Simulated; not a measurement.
# SiC/MoS2/Mg: a contact from a semiconductor to a metal

Aim: where the metal's Fermi level sits in the semiconductor's gap in SiC/MoS2/Mg, and what the stack passes. The semiconductor is SiC zinc blende(111), undoped, with its far face capped by hydrogen, and the metal is Mg hcp(0001), with MoS2 3R layers between them (two layers in the relaxed core). After relaxation the nearest pair at the metal is Mg–S at 2.86 Å, at a slant. The common net has a side of 3.097 Å, which strains the semiconductor by +0.0 %, the layer between by -2.3 % and the metal by -2.9 %, against typed lattice constants near PBE's. The first steps treat the bulk crystals alone.

Method: PBE+D3(BJ) DFT, plane waves, PAW files, in the first sound run; inputs show where later runs differ.

Report form: the programs' logs are mostly left out.

**1. Starting point**

It takes space group F-43m (No. 216, cubic). Conventional cell: a = 4.380 Å, b = 4.380 Å, c = 4.380 Å, α = 90.00°, β = 90.00°, γ = 90.00°. Nearest to Si lie 4 C at 1.90 Å. Nearest to C lie 4 Si at 1.90 Å. Farther neighbours are not listed.

**2. Layer spacing of the electrode, 6 atoms, electrode SiC zinc blende(111)**

The electrode is held to the junction's net and relaxed along the normal; its spacing is used for the ideal lead layers.

input.yaml

```yaml
crystal:
  lattice:
    - [3.097, 0.0, 0.0]
    - [-1.5485, 2.6820806755, 0.0]
    - [0.0, 0.0, 7.5866014998]
  atoms:
    - { symbol: Si, position: [0.0, 0.0, 0.0] }
    - { symbol: C, position: [0.0, 0.0, 0.25] }
    - { symbol: Si, position: [0.3333333333, 0.6666666667, 0.3333333333] }
    - { symbol: C, position: [0.3333333333, 0.6666666667, 0.5833333333] }
    - { symbol: Si, position: [0.6666666667, 0.3333333333, 0.6666666667] }
    - { symbol: C, position: [0.6666666667, 0.3333333333, 0.9166666667] }
kpoints:
  mp_grid: { grid: [12, 12, 4] }
scf:
  occupations: { method: fermi_dirac, width: 0.1 }
  max_iter: 150
hamiltonian:
  xc: pbe
  dispersion: d3bj
relax:
  f_tol: 0.01
  max_steps: 40
  cell: { fix: [a, b, angles] }
```

Started as:

```console
dft run input.yaml --threads 4 --pin off --max-ram 10240MiB --backend cpu --events-out ev --progress --plain --runs-dir out
```

The job ended after 8.8 s (4 threads of Arm Neoverse V2, shared host; peak memory 0.42 GiB).

Step by step:

| step | energy less that of the first step (eV) | largest force component (eV/Å) | pressure (GPa) | volume (Å³) |
| --- | --- | --- | --- | --- |
| 1 | 0.0000 | 0.0006 | -4.55 | 63.02 |
| 2 | -0.0081 | 0.0577 | -3.05 | 62.56 |
| 3 | -0.0085 | 0.0365 | -2.80 | 62.49 |
| 4 | -0.0087 | 0.0000 | -2.76 | 62.48 |
| 5* | -0.0078 | 0.0000 | -2.78 | 62.48 |

Relaxation steps marked * repeat the geometry before them on a plane-wave basis chosen anew for their cell, so energy and pressure can jump there.

Forces are held to the 18 operations that the run works with; a distortion that breaks them can't arise in this run.

| cell as run | before | after | change |
| --- | --- | --- | --- |
| a (Å) | 3.097 | 3.097 | -0.0 % |
| b (Å) | 3.097 | 3.097 | -0.0 % |
| c (Å) | 7.587 | 7.522 | -0.9 % |
| volume (Å³/atom) | 10.50 | 10.41 | -0.9 % |

The relaxed structure:

```cif
data_structure
_symmetry_space_group_name_H-M 'P 1'
_symmetry_Int_Tables_number 1
_cell_length_a 3.0970
_cell_length_b 3.0970
_cell_length_c 7.5221
_cell_angle_alpha 90.000
_cell_angle_beta 90.000
_cell_angle_gamma 120.000
_cell_volume 62.48
loop_
_atom_site_label
_atom_site_type_symbol
_atom_site_fract_x
_atom_site_fract_y
_atom_site_fract_z
_atom_site_occupancy
Si1 Si 0.00000 0.00000 0.99972 1
C2 C 0.00000 0.00000 0.25028 1
Si3 Si 0.33333 0.66667 0.33305 1
C4 C 0.33333 0.66667 0.58361 1
Si5 Si 0.66667 0.33333 0.66639 1
C6 C 0.66667 0.33333 0.91695 1
```

Numbers from this step:

| Quantity | Value |
| --- | --- |
| free energy | -2663.2686 eV |
| Fermi energy | 10.18 eV |
| pressure | -2.779 GPa |

The relaxation ends with a largest force component of 2.4e-5 eV/Å.

**3. Layer spacing of the electrode, 2 atoms, electrode Mg hcp(0001)**

System of this step: Mg. Symmetry: P6_3/mmc, No. 194, hexagonal system. The conventional cell has a = 3.097 Å, b = 3.097 Å, c = 5.296 Å, α = 90.00°, β = 90.00°, γ = 120.00°. Nearest to Mg lie 12 Mg at 3.10 to 3.20 Å.

input.yaml, the sections that differ from step 2:

```yaml
crystal:
  lattice:
    - [3.097, 0.0, 0.0]
    - [-1.5485, 2.6820806755, 0.0]
    - [0.0, 0.0, 5.295915047]
  atoms:
    - { symbol: Mg, position: [0.0, 0.0, 0.0] }
    - { symbol: Mg, position: [0.3333333333, 0.6666666667, 0.5] }
kpoints:
  mp_grid: { grid: [12, 12, 6] }
# scf, hamiltonian, relax: as in step 2
```

The job ended after 2.2 s (4 threads; peak memory 0.32 GiB; 7.7 s of CPU time).

Step by step:

| step | energy less that of the first step (eV) | largest force component (eV/Å) | pressure (GPa) | volume (Å³) |
| --- | --- | --- | --- | --- |
| 1 | 0.0000 | 0.0000 | -0.28 | 43.99 |
| 2 | -0.0160 | 0.0000 | 0.69 | 42.78 |
| 3 | -0.0172 | 0.0000 | 1.39 | 42.07 |
| 4 | -0.0176 | 0.0000 | 1.14 | 42.31 |
| 5* | -0.0176 | 0.0000 | 1.14 | 42.31 |

Relaxation steps marked * repeat the geometry before them on a plane-wave basis chosen anew for their cell, so energy and pressure can jump there.

The run keeps the 24 symmetry operations that it works with, so distortions that break them were not tested.

| conventional cell, symmetrised | before | after | change |
| --- | --- | --- | --- |
| a (Å) | 3.097 | 3.097 | -0.0 % |
| b (Å) | 3.097 | 3.097 | -0.0 % |
| c (Å) | 5.296 | 5.094 | -3.8 % |
| volume (Å³/atom) | 22.00 | 21.16 | -3.8 % |

Final coordinates:

```xyz
2
Lattice="3.0970 0.0000 0.0000 -1.5485 2.6821 0.0000 0.0000 0.0000 5.0938" Properties=species:S:1:pos:R:3 pbc="T T T"
Mg    0.0000    0.0000    0.0000
Mg    0.0000    1.7881    2.5469
```

Numbers from this step:

| Quantity | Value |
| --- | --- |
| free energy | -3848.1983 eV |
| Fermi energy | 6.324 eV |
| pressure | 1.142 GPa |

The cell shrank by 3.8 % in volume.

**4. Relaxation**

System of this step: SiC/MoS2/Mg. The cell holds 18 atoms: 3 C, 3 Si, 4 S, 2 Mo, 5 Mg and 1 H. Its edges and angles: a = 3.097 Å, b = 3.097 Å, c = 47.335 Å, α = 90.0°, β = 90.0°, γ = 120.0°. Vacuum lies along c.

The bonds at the contact set its dipole, and with it the barrier heights, so the interface is relaxed first in a short slab. The dipole correction removes the field between the unlike outer faces.

input.yaml

```yaml
crystal:
  lattice:
    - [3.097, 0.0, 0.0]
    - [-1.5485, 2.6820806755, 0.0]
    - [0.0, 0.0, 47.3351145522]
  atoms:
    - { symbol: C, position: [0.0, 0.0, 0.1690077245] }
    - { symbol: Si, position: [0.33333333, 0.66666667, 0.1823639147] }
    - { symbol: C, position: [0.33333333, 0.66666667, 0.2224324852] }
    - { symbol: Si, position: [0.66666667, 0.33333333, 0.2357886754] }
    - { symbol: C, position: [0.66666667, 0.33333333, 0.2758572459] }
    - { symbol: Si, position: [0.0, 0.0, 0.289213436] }
    - { symbol: S, position: [0.33333333, 0.66666667, 0.3504787362] }
    - { symbol: Mo, position: [0.0, 0.0, 0.3834352425] }
    - { symbol: S, position: [0.33333333, 0.66666667, 0.4163917487] }
    - { symbol: S, position: [0.0, 0.0, 0.480051325] }
    - { symbol: Mo, position: [0.66666667, 0.33333333, 0.5130078312] }
    - { symbol: S, position: [0.0, 0.0, 0.5459643375] }
    - { symbol: Mg, position: [0.33333333, 0.66666667, 0.6072296377] }
    - { symbol: Mg, position: [0.0, 0.0, 0.6631702971] }
    - { symbol: Mg, position: [0.33333333, 0.66666667, 0.7191109566] }
    - { symbol: Mg, position: [0.0, 0.0, 0.775051616] }
    - { symbol: Mg, position: [0.33333333, 0.66666667, 0.8309922755] }
    - { symbol: H, position: [0.0, 0.0, 0.1457691624] }
kpoints:
  mp_grid: { grid: [8, 8, 1] }
scf:
  occupations: { method: fermi_dirac, width: 0.1 }
  max_iter: 150
hamiltonian:
  xc: pbe
  dispersion: d3bj
efield:
  axis: 3
  dipole_correction: true
relax:
  f_tol: 0.04
  max_steps: 60
output:
  forces: true
```

The job ended after 79 s (4 threads; peak memory 1.1 GiB).

This run has no spin polarisation although its electron count is odd.

The steps of the relaxation:

| step | energy less that of the first step (eV) | largest force component (eV/Å) |
| --- | --- | --- |
| 1 | 0.0000 | 1.1327 |
| 2 | -0.1753 | 0.3080 |
| 3 | -0.2469 | 0.2251 |
| 4 | -0.2811 | 0.1199 |
| 5 | -0.3107 | 0.1384 |
| 6 | -0.3302 | 0.0667 |
| 7 | -0.3402 | 0.0637 |
| 8 | -0.3406 | 0.0718 |
| 9 | -0.3417 | 0.0187 |
| 10 | -0.3417 | 0.0187 |

Forces are held to the 6 operations that the run works with; a distortion that breaks them can't arise in this run.

The atoms that moved most (Å):

| atom | dx | dy | dz | length |
| --- | --- | --- | --- | --- |
| Mg17 | 0.000 | 0.000 | -1.022 | 1.022 |
| Mg16 | 0.000 | 0.000 | -0.974 | 0.974 |
| Mg15 | 0.000 | 0.000 | -0.864 | 0.864 |
| Mg14 | 0.000 | 0.000 | -0.741 | 0.741 |
| C1 | 0.000 | 0.000 | 0.651 | 0.651 |
| H18 | 0.000 | 0.000 | 0.646 | 0.646 |
| Mg13 | 0.000 | 0.000 | -0.634 | 0.634 |
| Si2 | 0.000 | 0.000 | 0.612 | 0.612 |

Final coordinates:

```cif
data_structure
_symmetry_space_group_name_H-M 'P 1'
_symmetry_Int_Tables_number 1
_cell_length_a 3.0970
_cell_length_b 3.0970
_cell_length_c 47.3351
_cell_angle_alpha 90.000
_cell_angle_beta 90.000
_cell_angle_gamma 120.000
_cell_volume 393.18
loop_
_atom_site_label
_atom_site_type_symbol
_atom_site_fract_x
_atom_site_fract_y
_atom_site_fract_z
_atom_site_occupancy
C1 C 0.00000 0.00000 0.18276 1
Si2 Si 0.33333 0.66667 0.19529 1
C3 C 0.33333 0.66667 0.23517 1
Si4 Si 0.66667 0.33333 0.24834 1
C5 C 0.66667 0.33333 0.28835 1
Si6 Si 0.00000 0.00000 0.30090 1
S7 S 0.33333 0.66667 0.34978 1
Mo8 Mo 0.00000 0.00000 0.38441 1
S9 S 0.33333 0.66667 0.41767 1
S10 S 0.00000 0.00000 0.47853 1
Mo11 Mo 0.66667 0.33333 0.51185 1
S12 S 0.00000 0.00000 0.54674 1
Mg13 Mg 0.33333 0.66667 0.59384 1
Mg14 Mg 0.00000 0.00000 0.64751 1
Mg15 Mg 0.33333 0.66667 0.70086 1
Mg16 Mg 0.00000 0.00000 0.75448 1
Mg17 Mg 0.33333 0.66667 0.80941 1
H18 H 0.00000 0.00000 0.15941 1
```

Numbers from this step:

- free energy: -25825.8343 eV
- Fermi energy: 5.663 eV

The largest force component on a free atom ends at 0.019 eV/Å. At one or more of this run's solves the program warned of density in the dipole ramp over its bound, where dipole, forces and levels can be off.

**5. The contact's transmission, atomic planes in the barrier 3, gap between the electrodes 7.83 Å**

This step: PBE DFT, plane waves, PAW files; ballistic transmission by layer matching between semi-infinite leads.

System of this step: SiC/MoS2/Mg. The cell holds 30 atoms: 7 C, 7 Si, 2 S, 1 Mo, 12 Mg and 1 H. Cell: a = 3.097 Å, b = 3.097 Å, c = 66.569 Å, α = 90.0°, β = 90.0°, γ = 120.0°. Regions: left electrode, 14 atoms (7 C and 7 Si); barrier, 3 atoms (2 S and 1 Mo); right electrode, 12 atoms (12 Mg). Vacuum lies along c.

The semiconductor is one lead and the metal the other. The lead's open channels mark its band edges against the Fermi level.

input.yaml

```yaml
crystal:
  lattice:
    - [3.097, 0.0, 0.0]
    - [-1.5485, 2.6820806755, 0.0]
    - [0.0, 0.0, 66.5690376445]
  atoms:
    - { symbol: C, position: [0.66666667, 0.33333333, 0.1216781898] }
    - { symbol: Si, position: [0.0, 0.0, 0.1310313134] }
    - { symbol: C, position: [0.0, 0.0, 0.1593436927] }
    - { symbol: Si, position: [0.33333333, 0.66666667, 0.1686968162] }
    - { symbol: C, position: [0.33333333, 0.66666667, 0.1970091955] }
    - { symbol: Si, position: [0.66666667, 0.33333333, 0.206362319] }
    - { symbol: C, position: [0.66666667, 0.33333333, 0.2346746983] }
    - { symbol: Si, position: [0.0, 0.0, 0.2440278219] }
[... 18 atom lines left out ...]
    - { symbol: Mg, position: [0.33333333, 0.66666667, 0.8183266712] }
    - { symbol: Mg, position: [0.66666667, 0.33333333, 0.85658634] }
    - { symbol: Mg, position: [0.33333333, 0.66666667, 0.8948460088] }
    - { symbol: H, position: [0.66666667, 0.33333333, 0.1051539912] }
kpoints:
  mp_grid: { grid: [12, 12, 1] }
scf:
  occupations: { method: fermi_dirac, width: 0.1 }
  max_iter: 150
hamiltonian:
  xc: pbe
efield:
  axis: 3
  dipole_correction: true
output:
  transmission:
    kmesh: [18, 18]
    e_range: [-2.5, 2.5]
    de: 0.05
    leads: [[5, 7], [23, 25]]
  dos: { projected: true, e_range: [-6, 5], de: 0.05 }
  write_potential: true
  write_density: true
  volumetric_format: npy
  elf: true
```

Wall time 2.9 min (4 threads); peak memory 2.7 GiB.

Numbers from this step:

```
free energy                                         : -36072.5180 eV
Fermi energy                                        : 6.291 eV
level to which the leads are filled                 : 0 eV from the Fermi level
transmission at the Fermi level (a spin, zone mean) : 0
channels of the lower lead                          : 0
channels of the upper lead                          : 0.7438
potential step in the lower lead                    : 28.3 meV
potential step in the upper lead                    : 8.5 meV
```

One spin. Table of transmission, zone mean by energy, zero at the Fermi level:

energy (eV), transmission, zone mean and a bar:
```
   -2.400      0.169 ######################
   -2.200      0.236 ##############################
   -2.000      0.106 #############
   -1.800      0.037 #####
   -1.600      0.003 
   -1.400      0.000 
   -1.200      0.001 
   -1.000      0.000 
   -0.800      0.000 
   -0.600      0.000 
   -0.400      0.000 
   -0.200      0.000 
    0.000      0.000 
    0.200      0.000 
    0.400      0.002 
    0.600      0.007 #
    0.800      0.030 ####
    1.000      0.057 #######
    1.200      0.074 #########
    1.400      0.100 #############
    1.600      0.116 ###############
    1.800      0.123 ################
    2.000      0.134 #################
    2.150      0.181 #######################
    2.200      0.181 #######################
    2.400      0.152 ###################
```

One spin. Table of open channels, zone mean by energy, zero at the Fermi level:

| energy (eV) | lower lead | upper lead |
| --- | --- | --- |
| -2.50 | 1.37 | 0.836 |
| -2.35 | 1.28 | 0.873 |
| -2.25 | 1.14 | 0.910 |
| -2.10 | 0.917 | 0.929 |
| -1.95 | 0.713 | 0.948 |
| -1.80 | 0.583 | 0.944 |
| -1.70 | 0.472 | 0.944 |
| -1.55 | 0.324 | 0.981 |
| -1.40 | 0.194 | 0.963 |
| -1.30 | 0.157 | 0.966 |
| -1.15 | 0.00309 | 1.00 |
| -1.00 | 0 | 0.929 |
| -0.90 | 0 | 0.910 |
| -0.75 | 0 | 0.929 |
| -0.60 | 0 | 0.713 |
| -0.45 | 0 | 0.781 |
| -0.35 | 0 | 0.762 |
| -0.20 | 0 | 0.818 |
| -0.05 | 0 | 0.855 |
| 0.00 | 0 | 0.744 |
| 0.05 | 0 | 0.744 |
| 0.20 | 0.00926 | 0.892 |
| 0.35 | 0.0278 | 0.954 |
| 0.45 | 0.0648 | 0.954 |
| 0.60 | 0.0648 | 1.16 |
| 0.75 | 0.120 | 1.34 |
| 0.90 | 0.139 | 1.27 |
| 1.00 | 0.176 | 1.25 |
| 1.15 | 0.213 | 1.29 |
| 1.30 | 0.269 | 1.32 |
| 1.40 | 0.306 | 1.32 |
| 1.55 | 0.343 | 1.32 |
| 1.70 | 0.343 | 1.23 |
| 1.80 | 0.398 | 1.23 |
| 1.95 | 0.491 | 1.23 |
| 2.10 | 0.528 | 1.24 |
| 2.25 | 0.602 | 1.37 |
| 2.35 | 0.602 | 1.47 |
| 2.50 | 0.639 | 1.47 |

Projected DOS an atom over height of the atomic layer and energy from the Fermi level. Layers: H C Si C Si C Si C Si C Si C Si C Si S Mo S Mg Mg Mg Mg Mg Mg Mg Mg Mg Mg Mg Mg; projections on atoms miss part of the total, and the computed bands can run out at the top of the range; a column is the mean of 2 neighbouring layers, the last of those left over.

Values in states/eV, 22 rows by 15 columns, each cell a mean:
```
0.15 0.29 0.23 0.25 0.27 0.27 0.25 0.18 0.12 0.03 0.02 0.02 0.02 0.02 0.02
0.20 0.36 0.31 0.31 0.28 0.28 0.32 0.20 0.12 0.04 0.04 0.04 0.04 0.04 0.06
0.17 0.29 0.32 0.32 0.30 0.25 0.26 0.19 0.21 0.07 0.05 0.06 0.06 0.06 0.06
0.16 0.21 0.22 0.26 0.25 0.24 0.28 0.43 0.39 0.07 0.06 0.06 0.06 0.05 0.05
0.13 0.14 0.15 0.13 0.13 0.14 0.20 0.41 0.47 0.09 0.08 0.08 0.09 0.08 0.07
0.05 0.09 0.12 0.12 0.14 0.11 0.12 0.26 0.64 0.09 0.09 0.07 0.07 0.07 0.08
0.02 0.07 0.10 0.09 0.09 0.09 0.10 0.33 1.04 0.09 0.07 0.09 0.09 0.08 0.11
0.01 0.03 0.06 0.06 0.06 0.06 0.07 0.33 1.38 0.08 0.10 0.08 0.09 0.10 0.12
0.00 0.01 0.03 0.04 0.04 0.04 0.06 0.33 1.04 0.14 0.14 0.15 0.15 0.15 0.15
0.00 0.00 0.00 0.00 0.00 0.02 0.05 0.24 0.34 0.16 0.14 0.15 0.15 0.13 0.11
0.00 0.00 0.00 0.00 0.01 0.05 0.11 0.53 0.46 0.13 0.13 0.11 0.11 0.12 0.12
0.00 0.00 0.00 0.00 0.00 0.01 0.02 0.07 0.19 0.20 0.16 0.14 0.13 0.14 0.17
0.11 0.07 0.06 0.07 0.06 0.03 0.01 0.02 0.17 0.21 0.17 0.18 0.19 0.18 0.24
0.25 0.25 0.30 0.31 0.28 0.22 0.10 0.12 0.53 0.24 0.23 0.24 0.25 0.26 0.28
0.27 0.39 0.42 0.41 0.39 0.35 0.25 0.35 0.89 0.25 0.27 0.28 0.28 0.27 0.31
0.35 0.57 0.54 0.49 0.55 0.52 0.39 0.45 0.72 0.21 0.27 0.26 0.25 0.26 0.28
0.31 0.58 0.51 0.51 0.52 0.57 0.47 0.50 0.81 0.21 0.27 0.28 0.28 0.27 0.27
0.35 0.66 0.50 0.58 0.51 0.57 0.59 0.57 0.77 0.20 0.25 0.25 0.26 0.23 0.26
0.31 0.53 0.52 0.53 0.56 0.50 0.62 0.54 0.78 0.21 0.29 0.26 0.26 0.29 0.24
0.37 0.43 0.48 0.41 0.41 0.45 0.47 0.56 0.69 0.18 0.21 0.24 0.24 0.22 0.21
0.32 0.30 0.37 0.35 0.36 0.37 0.42 0.47 0.64 0.14 0.21 0.20 0.20 0.22 0.16
0.46 0.32 0.33 0.35 0.35 0.33 0.34 0.52 0.90 0.15 0.14 0.15 0.15 0.14 0.16
```
Columns: height of the atomic layer (Å) from 7.55 to 58.3 (not evenly spaced); rows upwards: energy from the Fermi level (eV) from -6 to 5.

ELF in the ca plane at fractional y = 0.333, with atoms of C and Si and Mg and H within 0.2 Å of it. It is the smooth field of the valence electrons, not physical close to the nuclei.

Ten even steps from '0' (0.02) to '9' (0.86), each cell a mean:
```
78998411245432222345432001114554346641111146
96577300001112432111110144412567777621444126
94057300000013442100000142421577887621424216
97687300011122332111110034412566777620343126
68998411355532222356542001014553335641010146
24676433688842332589864223456521012555333555
12344444799952432699974346776420002456666665
35776433688842332588863222356531013554223455
```
Columns run along c (16.0 Å, from fractional 0.34 to 0.58 of the cell), rows up along a (3.1 Å). Atoms in or near the plane, at fractional coordinates: C at (0.35, 0.67), Mg at (0.47, 0.67), Mg at (0.55, 0.67).

Valence density in the ca plane at fractional y = 0.333, with atoms of C and Si and Mg and H within 0.2 Å of it. It is the smooth field of the valence electrons, not physical close to the nuclei.

Ten steps, logarithmic in the rise over the least value, from '0' (0 e/Å³) to '9' (25 e/Å³), each cell a mean:
```
22322100011111111111100012100000000000121000
34432100000000110000000168610000000001686100
34442100000000000000000289830000000002898300
33432100000000110000000157610000000001575100
12221100011111111111100001100000000000111000
01111100122222222222210000000000000000000000
00111101122222332222210000000000000000000000
01111100112222222222110000000000000000000000
```
Columns run along c (16.0 Å, from fractional 0.34 to 0.58 of the cell), rows up along a (3.1 Å). Atoms in or near the plane, at fractional coordinates: C at (0.35, 0.67), Mg at (0.47, 0.67), Mg at (0.55, 0.67).

Electrostatic potential energy in the ca plane at fractional y = 0.333, with atoms of C and Si and Mg and H within 0.2 Å of it. With pseudopotentials it is smooth inside the atoms' cores, unlike the true potential.

Values in eV, 5 rows by 16 columns, each cell a mean:
```
  8   7   6   2 -25  -2 -12   5   8   7   5   4   7   6 -14  -7
  9   8   7  -4 -49 -16 -46   4   9   9   8   8   8   5 -36 -25
  8   6   5   2 -26  -3 -14   5   8   7   5   5   6   6 -15  -8
  5   1   1   6   3   7   1   1   6  -1  -4  -5  -1   5   4   6
  5   1   1   6   4   7   1   0   6   0  -5  -6  -1   5   5   6
```
Columns run along c (16.0 Å, from fractional 0.25 to 0.49 of the cell; values clipped at the 3rd and 97th percentile), rows up along a (3.1 Å). Atoms in or near the plane, at fractional coordinates: Si at (0.32, 0.67), C at (0.35, 0.67), Mg at (0.47, 0.67).

The semiconductor's channels close between -1.15 and +0.20 eV. In the worse lead the potential repeats within 28 meV, which the program flags as too much for a lead, so a field runs through the lead, as a polar stacking gives, or the lead is short. At one or more of this run's solves the program warned of density in the dipole ramp over its bound, where dipole, forces and levels can be off.

[end of part 1 of 2]

[Logs are printed without paths, hosts, clocks, repeated set-up lines and the standing remarks that a program may print on its own settings, such as how far it seeks lower states.]

[Hosts, paths, dates, database ids (printed as entryN), source tags and the programs' standing remarks are cut or masked in the printed files.]
